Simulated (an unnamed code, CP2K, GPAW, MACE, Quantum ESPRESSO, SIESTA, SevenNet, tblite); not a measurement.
**SIESTA on H-capped AlAs nanowire along [111] (40 atoms): settings against a plane-wave reference**

Wanted: SIESTA inputs and outputs for H-capped AlAs nanowire along [111] (40 atoms), checked against a plane-wave reference.

Calculated with SIESTA 5.4.2; the method is named at each step.

## (1) Starting point

The cell holds 40 atoms: 9 Al, 9 As and 22 H. Its edges and angles: a = 19.586 Å, b = 16.545 Å, c = 9.805 Å, α = 90.0°, β = 90.0°, γ = 90.0°. It derives from AlAs (zinc-blende). Diamond section of size parameter 4.53 Å cut from zinc-blende AlAs (a = 5.661 Å) along [111], 1 period, broken bonds capped with H, 9 Å of vacuum. Then every atom was moved at random, 0.05 Å r.m.s. a Cartesian component (hydrogen 0.6 of that). Regions: wire, 18 atoms (9 Al and 9 As); hydrogen, 22 atoms (22 H). Vacuum lies along a and b. The structure's axis is c.

The yardstick, on the same geometry:

* method: Kohn-Sham DFT, PBE, SSSP efficiency 1.3.0 pseudopotentials, plane waves (Quantum ESPRESSO 7.5); sssp-pbe-1.3.0-efficiency, cutoffs 45/360 Ry, Γ point
* r.m.s. force component: 0.7962 eV/Å
* longest force: 3.657 eV/Å
* gap (highest filled to lowest empty level): 3.295 eV
* time: 2.2 min on 4 MPI ranks of Arm Neoverse V2, shared host
* CPU time: 8.8 min

## (2) PBE, DZP, shift 0.01 Ry, mesh 300 Ry

Method: Kohn-Sham DFT, PBE, PseudoDojo 0.4.1 norm-conserving pseudopotentials (converted to PSML), numerical atomic orbitals (DZP), diagonalisation.

The .psml files are PseudoDojo norm-conserving potentials that we converted to this format, checked against plane waves on the same files for H, C, O, Si, Ge and Ca alone.

File input.fdf:

```
SystemLabel cell
NumberOfAtoms 40
NumberOfSpecies 3
%block ChemicalSpeciesLabel
  1 13 Al
  2 33 As
  3 1 H
%endblock ChemicalSpeciesLabel
LatticeConstant 1.0 Ang
%block LatticeVectors
  19.58599 0.00000 0.00000
  0.00000 16.54490 0.00000
  0.00000 0.00000 9.80514
%endblock LatticeVectors
PAO.BasisSize DZP
PAO.EnergyShift 0.01 Ry
XC.Functional GGA
XC.Authors PBE
MeshCutoff 300 Ry
%block kgrid_Monkhorst_Pack
  1 0 0 0.0
  0 1 0 0.0
  0 0 1 0.0
%endblock kgrid_Monkhorst_Pack
SolutionMethod diagon
OccupationFunction FD
ElectronicTemperature 580 K
SCF.Mixer.Method Pulay
SCF.Mixer.Weight 0.05
SCF.Mixer.History 8
SCF.Mix Hamiltonian
MaxSCFIterations 300
SCF.DM.Tolerance 1e-04
SCF.H.Tolerance 1.0e-3 eV
WriteForces T
Write.HirshfeldPop T
Write.VoronoiPop T
Write.DM F
Write.H F
XML.Write F
AtomicCoordinatesFormat Fractional
%block AtomicCoordinatesAndAtomicSpecies
  0.40017 0.43473 0.33057 1
  0.39726 0.43327 0.58988 2
  0.29761 0.49961 0.99660 1
  0.29248 0.50596 0.24116 2
  0.39372 0.57019 0.66616 1
  0.39667 0.57266 0.91203 2
  0.60022 0.43476 0.33891 1
  0.60208 0.43327 0.58435 2
  0.49938 0.36368 0.66431 1
  0.50020 0.35906 0.91517 2
  0.49930 0.50529 0.99436 1
  0.50204 0.49254 0.25247 2
  0.50395 0.63927 0.34104 1
  0.50049 0.64209 0.58365 2
  0.60377 0.57172 0.66841 1
  0.60780 0.56853 0.91016 2
  0.70300 0.49340 0.00384 1
  0.70028 0.50076 0.25553 2
  0.39904 0.34135 0.27866 3
  0.33598 0.38833 0.63823 3
  0.29460 0.41232 0.95084 3
  0.23048 0.54545 0.94884 3
  0.29811 0.59181 0.30206 3
  0.23418 0.45865 0.30140 3
  0.33068 0.61282 0.61260 3
  0.39777 0.65735 0.97010 3
  0.60375 0.34035 0.27593 3
  0.66632 0.38746 0.63322 3
  0.50026 0.27328 0.61550 3
  0.56327 0.31916 0.96978 3
  0.43616 0.31953 0.96762 3
  0.56506 0.68764 0.28289 3
  0.43414 0.68755 0.28220 3
  0.49957 0.72642 0.63720 3
  0.66731 0.61733 0.61790 3
  0.59961 0.65965 0.97019 3
  0.70472 0.41408 0.94788 3
  0.76765 0.54793 0.94582 3
  0.76893 0.45571 0.30449 3
  0.70368 0.59271 0.30072 3
%endblock AtomicCoordinatesAndAtomicSpecies
```

Run with:

```bash
OMP_NUM_THREADS=1 siesta < input.fdf > output.txt
```

The program printed:

```text
Version         : 5.4.2
reinit: System Name:
reinit: System Label: cell
initatom: Reading input for the pseudopotentials and atomic orbitals ----------
Species number:   1 Atomic number:   13 Label: Al
Species number:   2 Atomic number:   33 Label: As
Species number:   3 Atomic number:    1 Label: H
Ground state valence configuration (from tables):   3s02  3p01  3d00  4f00
Ground state valence configuration (from tables):   4s02  4p03  4d00  4f00
Ground state valence configuration (from tables):   1s01  2p00  3d00  4f00
---- Processing specs for species: Al
GGA--PBE XC_GGA_X_PBE--XC_GGA_C_PBE pb
---- Processing specs for species: As
GGA--PBE XC_GGA_X_PBE--XC_GGA_C_PBE pb
Semicore shell(s) with 10 electrons included in the valence for As
---- Processing specs for species: H
GGA--PBE XC_GGA_X_PBE--XC_GGA_C_PBE pb
Semicore shell(s): 3d
Fallback to non-perturbative polarization scheme for As
Please see the manual if this is not desired in principle
Al pseudopotential only contains V_ls up to l=2 -- lmxkb reset.
As pseudopotential only contains V_ls up to l=2 -- lmxkb reset.
H pseudopotential only contains V_ls up to l=1 -- lmxkb reset.
Using PAO.SplitTailNorm
%block ChemicalSpeciesLabel
    1   13 Al                      # Species index, atomic number, species label
    2   33 As                      # Species index, atomic number, species label
    3    1 H                       # Species index, atomic number, species label
%endblock ChemicalSpeciesLabel
%block PAO.Basis                 # Define Basis set
Al                    2                    # Species label, number of l-shells
 n=3   0   2                         # n, l, Nzeta
   6.130      4.449
   1.000      1.000
 n=3   1   2 P   1                   # n, l, Nzeta, Polarization, NzetaPol
   7.969      5.883
[...]
As                    4                    # Species label, number of l-shells
 n=4   0   2                         # n, l, Nzeta
[...]
n=4   1   2                         # n, l, Nzeta
[...]
n=3   2   1                         # n, l, Nzeta
   2.547
   1.000
 n=4   2   1                         # n, l, Nzeta
   6.330
   1.000
H                     1                    # Species label, number of l-shells
 n=1   0   2 P   1                   # n, l, Nzeta, Polarization, NzetaPol
   5.233      3.529
   1.000      1.000
%endblock PAO.Basis
coor:   Atomic-coordinates input format  =     Fractional
siesta: System type = chain
initatomlists: Number of atoms, orbitals, and projectors:     40   389   434
siesta: ******************** Simulation parameters ****************************
Total number of electrons:   184.000000
Total ionic charge:   184.000000
 Kpoints in:            1 . Kpoints trimmed:            1
siesta: k-grid: Number of k-points = 1
siesta: k-points from Monkhorst-Pack grid
siesta: k-cutoff (effective) =     4.903 Ang
siesta: k-point supercell and displacements
siesta: k-grid:     1     0     0      0.000
siesta: k-grid:     0     1     0      0.000
siesta: k-grid:     0     0     1      0.000
                     ====================================
                        Single-point calculation
                     ====================================
outcell: Unit cell vectors (Ang):
       19.585990    0.000000    0.000000
        0.000000   16.544900    0.000000
        0.000000    0.000000    9.805140
outcell: Cell vector modules (Ang)   :   19.585990   16.544900    9.805140
outcell: Cell angles (23,13,12) (deg):     90.0000     90.0000     90.0000
outcell: Cell volume (Ang**3)        :   3177.3384
Gamma-point calculation with multiply-connected orbital pairs
Gamma-point calculation with multiply-connected orbital pairs
Folding of H and S implicitly performed
Folding of H and S implicitly performed
new_DM -- step:     1
Initializing Density Matrix...
Attempting to read DM from file... Failed...
DM filled with atomic data:
InitMesh: MESH = 216 x 180 x 108 = 4199040
InitMesh: Mesh cutoff (required, used) =   300.000   327.129 Ry
stepf: Fermi-Dirac step function
        iscf     Eharris(eV)        E_KS(eV)     FreeEng(eV)     dDmax    Ef(eV) dHmax(eV)
   scf:    1   -26896.572153   -26869.774798   -26869.774798  1.729647 -4.463720  5.566088
   scf:    2   -26872.422556   -26871.125540   -26871.125540  0.011958 -4.651745  5.055586
   scf:    3   -26878.303283   -26875.529578   -26875.529578  0.068346 -4.727170  2.493947
[...]
scf:   12   -26876.254708   -26876.254705   -26876.254705  0.000108 -3.914759  0.001975
   scf:   13   -26876.254707   -26876.254707   -26876.254707  0.000094 -3.915775  0.000374
SCF Convergence by DM+H criterion
max |DM_out - DM_in|         :     0.0000941936
max |H_out - H_in|      (eV) :     0.0003736555
SCF cycle converged after 13 iterations
Using DM_out to compute the final energy and forces
siesta: E_KS(eV) =           -26876.2547
siesta: E_KS - E_eggbox =    -26876.2547
siesta: Atomic forces (eV/Ang):
     1   -1.151983   -1.123802    0.227746
     2    0.708915    0.199202   -0.758496
     3   -1.173427    1.166347   -0.504019
[...]
39   -1.006328    0.845847   -0.152238
    40    0.274130   -1.013640   -0.144136
----------------------------------------
   Tot    0.006711   -0.002214    0.005186
----------------------------------------
   Max    3.487650
   Res    0.828264    sqrt( Sum f_i^2 / 3N )
----------------------------------------
   Max    3.487650    constrained
Stress tensor Voigt[x,y,z,yz,xz,xy] (kbar):       -5.03       -3.68       -7.01        0.69        0.52       -0.83
(Free)E + p*V (eV/cell)   -26865.8645
Target enthalpy (eV/cell)   -26876.2547
siesta: Program's energy decomposition (eV):
siesta: Ebs     =     -4508.892319
siesta: Eions   =     28847.510549
siesta: Ena     =      1781.425546
siesta: Ekin    =     19239.235105
siesta: Enl     =    -12779.571279
siesta: DEna    =        11.861527
siesta: DUscf   =        10.212597
siesta: Ex      =     -5949.235120
siesta: Ec      =      -342.672533
siesta: Exc     =     -6291.907654
siesta: Eharris =    -26876.254707
siesta: Etot    =    -26876.254707
siesta: FreeEng =    -26876.254707
siesta: Final energy (eV):
siesta:  Band Struct. =   -4508.892319
siesta:       Kinetic =   19239.235105
siesta:       Hartree =   35725.766946
siesta:         Exch. =   -5949.235120
siesta:         Corr. =    -342.672533
siesta:   Exch.-corr. =   -6291.907654
siesta:  Ion-electron =  -90739.620213
siesta:       Ion-ion =   15190.271109
siesta:         Total =  -26876.254707
siesta:         Fermi =      -3.915775
siesta: Stress tensor (static) (eV/Ang**3):
siesta:    -0.003139   -0.000521    0.000323
siesta:    -0.000521   -0.002295    0.000429
siesta:     0.000323    0.000429   -0.004376
siesta: Cell volume =       3177.338418 Ang**3
siesta: Pressure (static):
siesta:                Solid            Molecule  Units
siesta:           0.00003562          0.00001461  Ry/Bohr**3
siesta:           0.00327009          0.00134135  eV/Ang**3
siesta:           5.23925693          2.14908667  kBar
    Orbital volume contribution        =          21.732759 eV
    (Free)E + p_basis*V_orbitals       =      -26854.521947 eV
    (Free)Eharris+ p_basis*V_orbitals  =      -26854.521948 eV
siesta: Electric dipole (a.u.)  =   -0.076531   -0.562802   -0.000000
siesta: Electric dipole (Debye) =   -0.194523   -1.430500   -0.000000
Hirshfeld Atomic Populations:
Atom #   charge [q] valence [e]  Species
     1     0.148596    2.851404  Al
     2     0.027464   14.972536  As
     3     0.149390    2.850610  Al
     4     0.160848   14.839152  As
     5     0.151057    2.848943  Al
     6     0.031939   14.968061  As
[...]
19    -0.173148    1.173148  H
    20     0.007594    0.992406  H
    21    -0.169435    1.169435  H
[...]
--------------------
 Total    -0.000010
Voronoi Atomic Populations:
Atom #   charge [q] valence [e]  Species
[...]
15     0.198712    2.801288  Al
    16    -0.000721   15.000721  As
    17     0.254139    2.745861  Al
    18     0.134379   14.865621  As
[...]
39     0.027512    0.972488  H
    40     0.033255    0.966745  H
--------------------
 Total    -0.000010
```

Banners, paths, timers and routine set-up lines are dropped from the logs unmarked, and long logs keep their key lines alone; longer cuts are marked.

Compared with the plane-wave run:

| Quantity | Value |
| --- | --- |
| r.m.s. force component | 0.8283 eV/Å |
| r.m.s. difference of force components | 51.11 meV/Å |
| longest difference of force vectors | 236 meV/Å |
| force difference over r.m.s. force | 6.419 % |
| slope of forces against the reference's | 1.039 |
| correlation of force components | 0.9988 |
| gap (highest filled to lowest empty level) | 3.558 eV |
| gap difference | 0.2626 eV |

Length of the force difference by element (eV/Å):

```csv
element,atoms,mean,most
Al,9,0.081,0.20
As,9,0.076,0.10
H,22,0.077,0.24
```

Levels nearest the highest filled one (eV from it): -1.31, -1.19, -1.03, -0.95, -0.87, -0.73, -0.64, -0.48, -0.25, -0.21, -0.11, 0.00, 3.56, 3.68, 3.79, 3.86, 4.07, 4.10, 4.35, 4.59, 4.60, 4.67, 4.77, 4.91.

The surroundings of Al17, which bears the longest force, nearest first, numbered as they follow in the input and with coordinates relative to it.

```csv
atom,x,y,z,distance (Å),bonds,Hirshfeld charge (e),Fx,Fy,Fz (eV/Å)
Al17,0.00,0.00,0.00,0.00,4,0.16,1.59,3.49,0.40
H37,0.03,-1.31,-0.55,1.42,1,-0.17,-0.33,-3.29,-1.04
H38,1.27,0.90,-0.57,1.66,1,-0.18,-0.29,-0.19,0.39
As16,-1.86,1.24,-0.92,2.42,4,0.03,-1.16,0.93,1.49
As18,-0.05,0.12,2.47,2.47,4,0.16,1.11,0.60,0.19
H39,1.29,-0.62,2.95,3.28,1,0.02,-1.01,0.85,-0.15
H40,0.01,1.64,2.91,3.34,1,0.02,0.27,-1.01,-0.14
H36,-2.02,2.75,-0.33,3.43,1,0.00,0.20,-1.27,-0.47
Al7,-2.01,-0.97,3.29,3.97,4,0.13,0.50,-2.32,-0.24
H30,-2.74,-2.88,-0.33,3.99,1,0.02,0.05,-0.36,0.35
Al11,-3.99,0.20,-0.09,4.00,4,0.14,0.55,-0.07,0.68
Al15,-1.94,1.30,-3.29,4.03,4,0.14,-0.17,0.58,-0.42
H28,-0.72,-1.75,-3.63,4.10,1,0.01,-0.31,0.16,-0.05
H27,-1.94,-2.53,2.67,4.16,1,-0.18,0.19,0.67,0.31
```

Forces lie 6.4 % from the reference's.

## (3) PBE, DZP, shift 0.01 Ry, mesh 100 Ry

Method: Kohn-Sham DFT, PBE, PseudoDojo 0.4.1 norm-conserving pseudopotentials (converted to PSML), numerical atomic orbitals (DZP), diagonalisation.

input.fdf, as its differences from that of step 2:

```diff
@@ -18,3 +18,3 @@
 XC.Authors PBE
-MeshCutoff 300 Ry
+MeshCutoff 100 Ry
 %block kgrid_Monkhorst_Pack
```

The program printed:

```text
Version         : 5.4.2
reinit: System Name:
reinit: System Label: cell
initatom: Reading input for the pseudopotentials and atomic orbitals ----------
Species number:   1 Atomic number:   13 Label: Al
Species number:   2 Atomic number:   33 Label: As
Species number:   3 Atomic number:    1 Label: H
Ground state valence configuration (from tables):   3s02  3p01  3d00  4f00
Ground state valence configuration (from tables):   4s02  4p03  4d00  4f00
Ground state valence configuration (from tables):   1s01  2p00  3d00  4f00
---- Processing specs for species: Al
GGA--PBE XC_GGA_X_PBE--XC_GGA_C_PBE pb
---- Processing specs for species: As
GGA--PBE XC_GGA_X_PBE--XC_GGA_C_PBE pb
Semicore shell(s) with 10 electrons included in the valence for As
---- Processing specs for species: H
[... lines left out ...]
stepf: Fermi-Dirac step function
        iscf     Eharris(eV)        E_KS(eV)     FreeEng(eV)     dDmax    Ef(eV) dHmax(eV)
[... lines left out ...]
SCF Convergence by DM+H criterion
[... lines left out ...]
SCF cycle converged after 13 iterations
[... lines left out ...]
   Max    3.483209
[... lines left out ...]
   Max    3.483209    constrained
Stress tensor Voigt[x,y,z,yz,xz,xy] (kbar):       -6.77       -5.28       -8.66        0.69        0.52       -0.84
[... lines left out ...]
siesta: FreeEng =    -26878.288301
[... lines left out ...]
siesta:  Band Struct. =   -4510.137825
siesta:       Kinetic =   19239.584813
siesta:       Hartree =   35726.473631
siesta:         Exch. =   -5950.310835
siesta:         Corr. =    -343.712173
siesta:   Exch.-corr. =   -6294.023008
siesta:  Ion-electron =  -90740.206253
siesta:       Ion-ion =   15189.882516
siesta:         Total =  -26878.288301
siesta:         Fermi =      -3.946861
siesta: Stress tensor (static) (eV/Ang**3):
siesta:    -0.004226   -0.000526    0.000322
siesta:    -0.000526   -0.003294    0.000428
siesta:     0.000322    0.000428   -0.005403
siesta: Cell volume =       3177.338418 Ang**3
siesta: Pressure (static):
siesta:                Solid            Molecule  Units
siesta:           0.00004692          0.00002483  Ry/Bohr**3
siesta:           0.00430767          0.00227983  eV/Ang**3
siesta:           6.90164466          3.65268250  kBar
    Orbital volume contribution        =          21.732759 eV
    (Free)E + p_basis*V_orbitals       =      -26856.555542 eV
    (Free)Eharris+ p_basis*V_orbitals  =      -26856.555543 eV
siesta: Electric dipole (a.u.)  =   -0.075638   -0.565214   -0.000000
siesta: Electric dipole (Debye) =   -0.192252   -1.436631   -0.000000
Hirshfeld Atomic Populations:
Atom #   charge [q] valence [e]  Species
     1     0.149556    2.850444  Al
     2     0.025946   14.974054  As
     3     0.150026    2.849974  Al
     4     0.159641   14.840359  As
     5     0.151479    2.848521  Al
     6     0.030813   14.969187  As
[...]
19    -0.173205    1.173205  H
    20     0.008001    0.991999  H
    21    -0.169475    1.169475  H
[...]
--------------------
 Total    -0.000022
Voronoi Atomic Populations:
Atom #   charge [q] valence [e]  Species
[...]
15     0.201306    2.798694  Al
    16    -0.001579   15.001579  As
    17     0.259864    2.740136  Al
    18     0.128205   14.871795  As
[...]
39     0.027808    0.972192  H
    40     0.032909    0.967091  H
--------------------
 Total     0.000005
```

Numbers from this run, and their distance from the reference:

```
r.m.s. force component                           : 0.8348 eV/Å
r.m.s. difference of force components            : 82.08 meV/Å
longest difference of force vectors              : 342.9 meV/Å
force difference over r.m.s. force               : 10.31 %
slope of forces against the reference's          : 1.044
correlation of force components                  : 0.9961
gap (highest filled to lowest empty level) : 3.56 eV
gap difference                                   : 0.2645 eV
energy less the same-level run's                 : -50.84 meV/atom
r.m.s. force difference from the same-level run  : 61.58 meV/Å
```

This is a coarse setting, run to see what it loses.

Against the first run (6.4 %), the force difference from the reference is 10 %: the grid matters here.

The difference per atom is largest on As (0.23 eV/Å on average, against 0.080 on Al). The forces add up to 0.54 eV/Å instead of zero, usually a sign of too coarse a grid.

(Continued in part 2 of 2.)

[Also dropped from logs without a mark: logging warnings of Python, and SIESTA's first energy breakdown and zero terms.]

[Logs are printed without paths, hosts, clocks, repeated set-up lines and the standing remarks that a program may print on its own settings, such as how far it seeks lower states.]

[Hosts, paths, dates, database ids (printed as entryN), source tags and the programs' standing remarks are cut or masked in the printed files.]
